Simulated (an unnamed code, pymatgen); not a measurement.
# An unknown phase: cell and symmetry from its lines

Radiation: Co Kα (mean) X-rays, λ = 1.79026 Å. One phase. It contains As, Cu and Ni. Its calculated density is 6.92 g/cm³.

Simulated with pymatgen: kinematic powder X-ray diffraction, neutral independent atoms without anomalous dispersion, Lorentz-polarisation factor of an unpolarised beam without monochromator; no thermal factor. Listed are lines of intensity 1 or more between 5° and 150°.

| 2θ (°) | I |
| --- | --- |
| 24.453 | 32.1 |
| 34.855 | 31.5 |
| 43.037 | 62.7 |
| 50.118 | 100.0 |
| 56.529 | 12.9 |
| 62.496 | 11.9 |
| 73.595 | 62.1 |
| 78.888 | 6.4 |
| 84.086 | 5.3 |
| 89.236 | 21.4 |
| 94.380 | 23.5 |
| 99.559 | 3.4 |
| 104.819 | 8.1 |
| 115.795 | 16.1 |
| 121.658 | 7.3 |
| 127.919 | 7.1 |
| 134.769 | 21.1 |
| 142.556 | 95.8 |

Q: What are the crystal system, the lattice parameters and the possible space groups?

Take 1/d² = (2 sin θ/λ)² for each line. The values are whole multiples N of one number, 0.055973 Å⁻², so the metric is cubic with N = h² + k² + l².

```
 2θ (°)  1/d² (Å⁻²)   N       hkl  a = d√N (Å)
 24.453     0.05597   1       100       4.2268
 34.855     0.11195   2       110       4.2267
 43.037     0.16792   3       111       4.2268
 50.118     0.22389   4       200       4.2268
 56.529     0.27986   5       210       4.2268
 62.496     0.33584   6       211       4.2268
 73.595     0.44778   8       220       4.2268
 78.888     0.50375   9  221, 300       4.2268
 84.086     0.55972  10       310       4.2268
 89.236     0.61570  11       311       4.2268
 94.380     0.67168  12       222       4.2268
 99.559     0.72765  13       320       4.2268
104.819     0.78362  14       321       4.2268
115.795     0.89556  16       400       4.2268
121.658     0.95153  17  410, 322       4.2268
127.919     1.00751  18  411, 330       4.2268
134.769     1.06348  19       331       4.2268
142.556     1.11946  20       420       4.2268
```

Cell: a = 4.2268 Å; volume 75.5 Å³.

In the true structure no condition holds for general hkl: the lattice is primitive. The space group sets no further condition on zones or rows. Absences alone leave P23, Pm-3, P432, P-43m and Pm-3m; intensities must choose among them.

The cell's mass is ρV/1.6605 = 315 u, which 1 × CuNi3As (314.55 u each) matches.

Structure used (CuNi3As, Pm-3m (no. 221)):

```csv
site,atom,x,y,z
1b,As,1/2,1/2,1/2
1a,Cu,0,0,0
3c,Ni,1/2,0,1/2
```

The structure is made up (other elements in a known structure type) and was relaxed with DFT (PBEsol) in that symmetry; it need not be stable.

Wall times of the underlying runs (CuNi3As), all on 4 threads of Intel Xeon Platinum 8559C (Emerald Rapids), shared host:

| program | run | level | atoms | k-mesh | cutoff | wall time |
| --- | --- | --- | --- | --- | --- | --- |
| pymatgen | X-ray powder pattern | – | – | – | – | 1.1 s |
| unnamed code | cell relaxation | PBEsol, spin-polarised | 5 | 7×7×7 | 420 eV | 19 s |

[Logs are printed without paths, hosts, clocks, repeated set-up lines and the standing remarks that a program may print on its own settings, such as how far it seeks lower states.]

[A formula made up here can match a known compound.]
